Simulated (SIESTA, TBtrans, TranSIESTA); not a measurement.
# Green-function transport: 11 atomic layers of ZnS(001), S-terminated, between Pd(100) leads (relaxed at zero bias, lead layers held), part 2 of 4

A study of how the conductance of 11 atomic layers of ZnS(001), S-terminated, between Pd(100) leads (relaxed at zero bias, lead layers held) changes with the level of theory. The current runs along the third cell vector; the first and last atoms are layers of the leads.

SIESTA 5.4.2, TranSIESTA 5.4.2 and TBtrans 5.4.2; PBE, numerical atomic orbitals (DZP), PseudoDojo norm-conserving files converted to PSML; other levels are named step by step (the session's first sound run).

So far. Step 2 (Relaxation with the leads held): The path lists 5 of the run's 6 geometries; the energy of the last one is missing from the table. From the first geometry to the last the energy changes by -0.150 eV. Step 3 (Bulk run of the lead): SIESTA lists orbital radii in bohr. The longest on the lead's atoms, 7.50 bohr, is 3.97 Å, so two such orbitals overlap up to 7.94 Å; the nearest atoms of layers two apart are 10.05 Å apart.

In doubt: a PseudoDojo file used here is known to give poor structures and forces, which bears on pressures, cells, forces and phonons.

**4. The junction at zero bias**

This step: PBE, numerical atomic orbitals (DZP), PseudoDojo norm-conserving files converted to PSML; open system by non-equilibrium Green functions (TranSIESTA 5.4.2).

System of this step: 11 atomic layers of ZnS(001), S-terminated, between Pd(100) leads as built, then relaxed. The cell holds 37 atoms: 26 Pd, 6 S and 5 Zn. Cell: a = 3.940 Å, b = 3.940 Å, c = 40.133 Å, α = 90.0°, β = 90.0°, γ = 90.0°. Regions: left electrode layer, 8 atoms (8 Pd); scattering region, 21 atoms (10 Pd, 6 S and 5 Zn); right electrode layer, 8 atoms (8 Pd). The structure's axis is c.

The scattering region is made self-consistent with the leads attached; the density comes from a contour in the complex plane, and the charge is free to flow in or out.

Input file DEV.fdf:

```
SystemLabel DEV
NumberOfAtoms 37
NumberOfSpecies 3
%block ChemicalSpeciesLabel
  1 46 Pd
  2 16 S
  3 30 Zn
%endblock ChemicalSpeciesLabel
LatticeConstant 1.0 Ang
%block LatticeVectors
  3.940000 0.000000 0.000000
  0.000000 3.940000 0.000000
  0.000000 0.000000 40.133425
%endblock LatticeVectors
AtomicCoordinatesFormat Ang
%block AtomicCoordinatesAndAtomicSpecies
  0.000000 0.000000 0.985000 1
  1.970000 1.970000 0.985000 1
  1.970000 0.000000 2.955000 1
  0.000000 1.970000 2.955000 1
  0.000000 0.000000 4.925000 1
  1.970000 1.970000 4.925000 1
  1.970000 0.000000 6.895000 1
  0.000000 1.970000 6.895000 1
  0.000000 0.000000 8.896941 1
  1.970000 1.970000 8.836496 1
  1.970000 0.000000 10.802006 1
  -0.000000 1.970000 10.951852 1
  -0.000000 -0.000000 12.381287 2
  1.970000 0.000000 13.760049 3
  1.970000 1.970000 15.085469 2
  0.000000 1.970000 16.419584 3
  -0.000000 0.000000 17.750244 2
  1.970000 0.000000 19.082770 3
  1.970000 1.970000 20.414741 2
  0.000000 1.970000 21.745934 3
  -0.000000 -0.000000 23.078818 2
  1.970000 -0.000000 24.404561 3
  1.970000 1.970000 25.782471 2
  1.970000 -0.000000 27.362887 1
  0.000000 1.970000 27.211932 1
  -0.000000 0.000000 29.329501 1
  1.970000 1.970000 29.268026 1
  1.970000 -0.000000 31.264208 1
  -0.000000 1.970000 31.271044 1
  0.000000 0.000000 33.238425 1
  1.970000 1.970000 33.238425 1
  1.970000 0.000000 35.208425 1
  0.000000 1.970000 35.208425 1
  0.000000 0.000000 37.178425 1
  1.970000 1.970000 37.178425 1
  1.970000 0.000000 39.148425 1
  0.000000 1.970000 39.148425 1
%endblock AtomicCoordinatesAndAtomicSpecies
XC.Functional GGA
XC.Authors PBE
PAO.BasisSize DZP
PAO.EnergyShift 0.01 Ry
PAO.SplitNorm 0.15
Mesh.Cutoff 300 Ry
ElectronicTemperature 300 K
Spin non-polarized
MaxSCFIterations 200
SCF.MustConverge true
SCF.DM.Tolerance 0.002
SCF.H.Tolerance 0.03 eV
TS.SCF.DM.Tolerance 0.0001
TS.SCF.H.Tolerance 2.205e-04 Ry
SCF.Mixer.Method Pulay
SCF.Mixer.Weight 0.05
SCF.Mixer.History 10
WriteMullikenPop 1
%block kgrid.MonkhorstPack
  8 0 0 0.0
  0 8 0 0.0
  0 0 2 0.0
%endblock kgrid.MonkhorstPack
%block TS.Elecs
  Left
  Right
%endblock TS.Elecs
%block TS.Elec.Left
  HS ELEC.TSHS
  DM-init bulk
  chemical-potential Left
  semi-inf-direction -A3
  electrode-position 1
  bulk true
  Eta 0.0001 eV
  Out-of-core false
  tbt.Out-of-core false
%endblock TS.Elec.Left
%block TS.Elec.Right
  HS ELEC.TSHS
  DM-init bulk
  chemical-potential Right
  semi-inf-direction +A3
  electrode-position end -1
  bulk true
  Eta 0.0001 eV
  Out-of-core false
  tbt.Out-of-core false
%endblock TS.Elec.Right
%block TS.ChemPots
  Left
  Right
%endblock TS.ChemPots
%block TS.ChemPot.Left
  mu V/2
  contour.eq
    begin
      C-Left
      T-Left
    end
%endblock TS.ChemPot.Left
%block TS.Contour.C-Left
  part circle
  from -150.0 eV + V/2 to -10 kT + V/2
  points 40
  method g-legendre
%endblock TS.Contour.C-Left
%block TS.Contour.T-Left
  part tail
  from prev to inf
  points 10
  method g-fermi
%endblock TS.Contour.T-Left
%block TS.ChemPot.Right
  mu -V/2
  contour.eq
    begin
      C-Right
      T-Right
    end
%endblock TS.ChemPot.Right
%block TS.Contour.C-Right
  part circle
  from -150.0 eV - V/2 to -10 kT - V/2
  points 40
  method g-legendre
%endblock TS.Contour.C-Right
%block TS.Contour.T-Right
  part tail
  from prev to inf
  points 10
  method g-fermi
%endblock TS.Contour.T-Right
TS.Elecs.Neglect.Principal true
TS.Contours.Eq.Pole 2.5 eV
%block TS.Contours.nEq
  neq
%endblock TS.Contours.nEq
%block TS.Contour.nEq.neq
  part line
  from -|V|/2 - 5 kT to |V|/2 + 5 kT
  delta 0.02 eV
  method mid-rule
%endblock TS.Contour.nEq.neq
Diag.ParallelOverK true
SaveElectrostaticPotential true
DM.UseSaveDM true
SolutionMethod transiesta
TS.Voltage 0 eV
TS.SCF.dQ.Converge false
TS.Contours.nEq.Eta 0.005 eV
```

The run is started by

```sh
$ OMP_NUM_THREADS=1 mpirun -n 4 siesta DEV.fdf > dzp.scf0.out
```

Output:

```text
[set-up: chosen lines alone; mixer, timer, moment and ruler lines and repeats of a warning are left out throughout]
                           *  WELCOME TO SIESTA  *
reinit: Reading from file DEV.fdf
reinit: System Label: DEV
Semicore shell(s) with  8 electrons included in the valence for Pd
Semicore shell(s) with  8 electrons included in the valence for Zn
# WARNING: This information might be incomplete!
siesta: System type = bulk
initatomlists: Number of atoms, orbitals, and projectors:     37   667   666
redata: Spin configuration                          = none
redata: Mesh Cutoff                                 =   300.0000 Ry
redata: Max. number of SCF Iter                     =      200
Total number of electrons:   604.000000
siesta: k-grid: Number of k-points = 77
Electrode: Left has very few k-points in the semi-infinite direction, at least 20 is recommended.
ts: Voltage                                         =    0.0000 Volts
ts: Electronic temperature                          =  300.000000 K
ts: Solution method                                 =    BTD
ts:           >> Electrodes <<
ts: >> Left
ts:   Semi-infinite direction for electrode         = negative wrt. E3
ts:   Chemical shift                                =    0.000000 eV
ts:   Electronic temperature                        =  300.000000 K
ts:   Bulk H, S in electrode region                 =    T
ts: >> Right
ts:   Semi-infinite direction for electrode         = positive wrt. E3
ts:   Chemical shift                                =    0.000000 eV
ts:   Electronic temperature                        =  300.000000 K
ts:   Bulk H, S in electrode region                 =    T
ts:            >> Residual contour <<
ts:    Number of poles                              =   16
ts:          >> Equilibrium contour <<
 Left principal cell is perfect!
 Right principal cell is perfect!
Attempting to read DM, EDM from TSDE file... Failed...
Attempting to read DM from file... Failed...
transiesta: Initialization run using siesta
InitMesh: MESH = 48 x 48 x 432 = 995328
InitMesh: Mesh cutoff (required, used) =   300.000   320.226 Ry
[...]
iscf     Eharris(eV)        E_KS(eV)     FreeEng(eV)     dDmax    Ef(eV) dHmax(eV)
   scf:    1   -47178.745969   -99828.040417   -99828.152756  1.328295 -1.269786**********
   scf:    2  2923100.336889   793862.710398   793862.660773121.220934-43.917063**********
   scf:    3  -413308.154618   -65538.251764   -65538.362981113.926193 -6.033507**********
   scf:    4  -109334.716813  -124170.981365  -124171.041524  7.508915 -4.151548572.397409
   scf:    5  -124509.513729  -124962.301109  -124962.375350  0.367638 -4.445924392.440924
   scf:    6     3048.513203   -86716.066477   -86716.140755  7.166335 -7.378939**********
   scf:    7  -113955.763976  -101185.504143  -101185.591352  0.518129 -6.773533**********
   scf:    8  -133800.313211  -123425.574972  -123425.654624  5.300394 -5.691965619.038378
   scf:    9  -126132.707192  -124968.739977  -124968.825014  1.283299 -5.469716386.194521
   scf:   10  -123187.450044  -125571.432130  -125571.534602  0.446031 -4.565906248.093296
   scf:   11  -125621.946761  -125601.823183  -125601.929632  0.066867 -4.549441242.418248
   scf:   12  -124281.117436  -125708.485296  -125708.604551  0.311050 -5.346069183.667404
   scf:   13  -126129.217744  -126038.940498  -126039.055933  0.252306 -5.275077 26.300076
   scf:   14  -126008.672408  -126054.141146  -126054.268615  0.130259 -5.393476 23.863827
   scf:   15  -126033.855116  -126058.689545  -126058.813122  0.089554 -5.268627 30.604197
   scf:   16  -126015.552854  -126047.927678  -126048.062338  0.089264 -5.410111 51.946020
   scf:   17  -126027.575077  -126061.663609  -126061.784429  0.087529 -5.463936 26.651423
   scf:   18  -126059.930300  -126067.450690  -126067.581459  0.076861 -5.599625 18.278107
   scf:   19  -126065.923881  -126068.488082  -126068.616054  0.022691 -5.640175  6.286373
   scf:   20  -126066.023629  -126067.557369  -126067.685483  0.017128 -5.692453 14.215033
   scf:   21  -126068.456917  -126068.157120  -126068.286546  0.009439 -5.700070 12.994146
   scf:   22  -126069.114923  -126069.500764  -126069.633138  0.014510 -5.693516  2.367294
   scf:   23  -126069.547069  -126069.537663  -126069.669876  0.002844 -5.689384  0.338136
   scf:   24  -126069.536963  -126069.539416  -126069.671746  0.002386 -5.687816  0.611203
[... further lines left out ...]
ts-q:     0.044   142.804    -0.071   142.804    -0.049 -0.317E+03
ts-scf:   13   100737.411203   100738.717724   100738.717724  0.028995 -5.689936685.792098
ts-q:     0.041   142.804    -0.063   142.804    -0.049 -0.317E+03
ts-scf:   14   100738.800722   100745.737945   100745.737945  0.154647 -5.689936  0.448914
ts-q:     0.041   142.804    -0.063   142.804    -0.049 -0.317E+03
ts-scf:   15   100745.737378   100745.737713   100745.737713  0.000064 -5.689936  0.066615
ts-q:     0.041   142.804    -0.063   142.804    -0.049 -0.317E+03
ts-scf:   16   100745.737882   100745.737772   100745.737772  0.000008 -5.689936  0.063476
ts-q:     0.041   142.804    -0.063   142.804    -0.049 -0.317E+03
ts-scf:   17   100745.737720   100745.737953   100745.737953  0.000005 -5.689936  0.061592
ts-q:     0.041   142.804    -0.063   142.804    -0.049 -0.317E+03
ts-scf:   18   100745.738069   100745.738032   100745.738032  0.000006 -5.689936  0.057026
ts-q:     0.041   142.804    -0.063   142.804    -0.049 -0.317E+03
ts-scf:   19   100745.738099   100745.738129   100745.738129  0.000005 -5.689936  0.054175
ts-q:     0.041   142.804    -0.063   142.804    -0.049 -0.317E+03
ts-scf:   20   100745.738195   100745.738221   100745.738221  0.000005 -5.689936  0.051464
ts-q:     0.041   142.804    -0.063   142.804    -0.049 -0.317E+03
ts-scf:   21   100745.738281   100745.738309   100745.738309  0.000004 -5.689936  0.048887
ts-q:     0.041   142.804    -0.063   142.804    -0.049 -0.317E+03
ts-scf:   22   100745.738381   100745.738385   100745.738385  0.000005 -5.689936  0.046457
ts-q:     0.041   142.804    -0.063   142.804    -0.049 -0.317E+03
ts-scf:   23   100745.738439   100745.738465   100745.738465  0.000004 -5.689936  0.044131
ts-q:     0.041   142.804    -0.063   142.804    -0.049 -0.317E+03
ts-scf:   24   100745.739486   100745.739981   100745.739981  0.000073 -5.689936  0.000019
SCF Convergence by DM+H criterion
max |DM_out - DM_in|         :     0.0000731100
max |H_out - H_in|      (eV) :     0.0000194919
     Q(TS) - Q(dev)          :  -317.2680456454
SCF cycle converged after 24 iterations
[...]
siesta: E_KS(eV) =           121032.2412
[...]
transiesta: Charge distribution, target =    604.00000
Total charge                  [Q]  :    286.73195
Device                        [D]  :      0.04116
Left                          [E1] :   142.80365
Left                 / device [C1] :    -0.06349
Right                         [E2] :   142.80365
Right                / device [C2] :    -0.04936
Other                         [O]  :      1.19635
Excess charge                [dQ]  : -3.17268E+02
[...]
siesta: Final energy (eV):
siesta:  Band Struct. = -279283.614401
siesta:       Kinetic =   19740.626196
siesta:       Hartree =-1410215.782675
siesta:         Edftu =       0.000000
siesta:       Eso     =       0.000000
siesta:    Ext. field =       0.000000
siesta:         Exch. =  -10980.001375
siesta:         Corr. =    -603.225343
siesta:     Bulk bias =       0.000000
siesta:   Exch.-corr. =  -11583.226718
siesta:  Ion-electron = 1469172.379544
siesta:       Ion-ion =   53918.244822
siesta:       Ekinion =       0.000000
siesta: D3 dispersion =       0.000000
siesta:         Total =  121032.241168
ts:         E-dN  =       0.000000
ts:     Band Stru =     148.110907
ts:       Kinetic =       0.974057
ts:      Ion-elec = 1468625.530495
ts:         Total =  100745.739981
siesta:         Fermi =      -5.689936
[...]
WARNING: BASIS_ENTHALPY and BASIS_HARRIS_ENTHALPY files are deprecated. They will be removed in future releases.
[...]
Job completed
Job completed
```

The job ended after 40 min (4 MPI ranks of Arm Neoverse V2, shared host; peak memory 1.6 GiB).

The run finished; it serves as a test, and its numbers are not taken as the result.

The cycle met its tolerances with 317 electrons missing, so this case is not a sound solution and its transmission is not used. The charge balance is the check that shows it.

**5. The junction at zero bias, case periodic cell**

This step: PBE, numerical atomic orbitals (DZP), PseudoDojo norm-conserving files converted to PSML; periodic run of the junction (SIESTA 5.4.2).

Changed here: periodic cell. A periodic run needs no contour and no self-energies in its cycle; at zero bias it agrees with the open one where the leads screen well.

DEV.fdf: that of step 4 with these lines changed.

```diff
@@ -64,6 +64,4 @@
 SCF.MustConverge true
-SCF.DM.Tolerance 0.002
-SCF.H.Tolerance 0.03 eV
-TS.SCF.DM.Tolerance 0.0001
-TS.SCF.H.Tolerance 2.205e-04 Ry
+SCF.DM.Tolerance 0.0001
+SCF.H.Tolerance 0.001 eV
 SCF.Mixer.Method Pulay
@@ -161,5 +159,3 @@
 DM.UseSaveDM true
-SolutionMethod transiesta
-TS.Voltage 0 eV
-TS.SCF.dQ.Converge false
-TS.Contours.nEq.Eta 0.005 eV
+SolutionMethod diagon
+TS.HS.Save true
```

The run is started by

```sh
$ OMP_NUM_THREADS=1 mpirun -n 4 siesta DEV.fdf > periodic.scf0.out
```

Output:

```text
[...]
initatomlists: Number of atoms, orbitals, and projectors:     37   667   666
siesta: k-grid: Number of k-points = 77
Attempting to read DM from file... Failed...
InitMesh: MESH = 48 x 48 x 432 = 995328
[...]
iscf     Eharris(eV)        E_KS(eV)     FreeEng(eV)     dDmax    Ef(eV) dHmax(eV)
[...]
scf:   45  -126069.548056  -126069.548055  -126069.682817  0.000068 -4.261905  0.001958
   scf:   46  -126069.548054  -126069.548054  -126069.682817  0.000042 -4.261949  0.001539
   scf:   47  -126069.548056  -126069.548055  -126069.682817  0.000017 -4.261967  0.001730
   scf:   48  -126069.548059  -126069.548057  -126069.682818  0.000021 -4.261941  0.000935
[...]
SCF Convergence by DM+H criterion
max |DM_out - DM_in|         :     0.0000213842
max |H_out - H_in|      (eV) :     0.0009347609
SCF cycle converged after 48 iterations
siesta:         Total = -126069.548057
siesta:         Fermi =      -4.261941
Job completed
```

Wall time 17 min (4 MPI ranks); peak memory 1.6 GiB.

Counted from each run's Fermi level, the end layer's on-site energies lie 0.0059 eV from those of the bulk electrode, a small step on average.

(Part 2 of 4 ends here.)

[Logs are printed without paths, hosts, clocks, repeated set-up lines and the standing remarks that a program may print on its own settings, such as how far it seeks lower states.]

[Hosts, paths, dates, database ids (printed as entryN), source tags and the programs' standing remarks are cut or masked in the printed files.]

[The hand estimate by Mott's formula is printed only where it lies within 25 % of the full integral.]
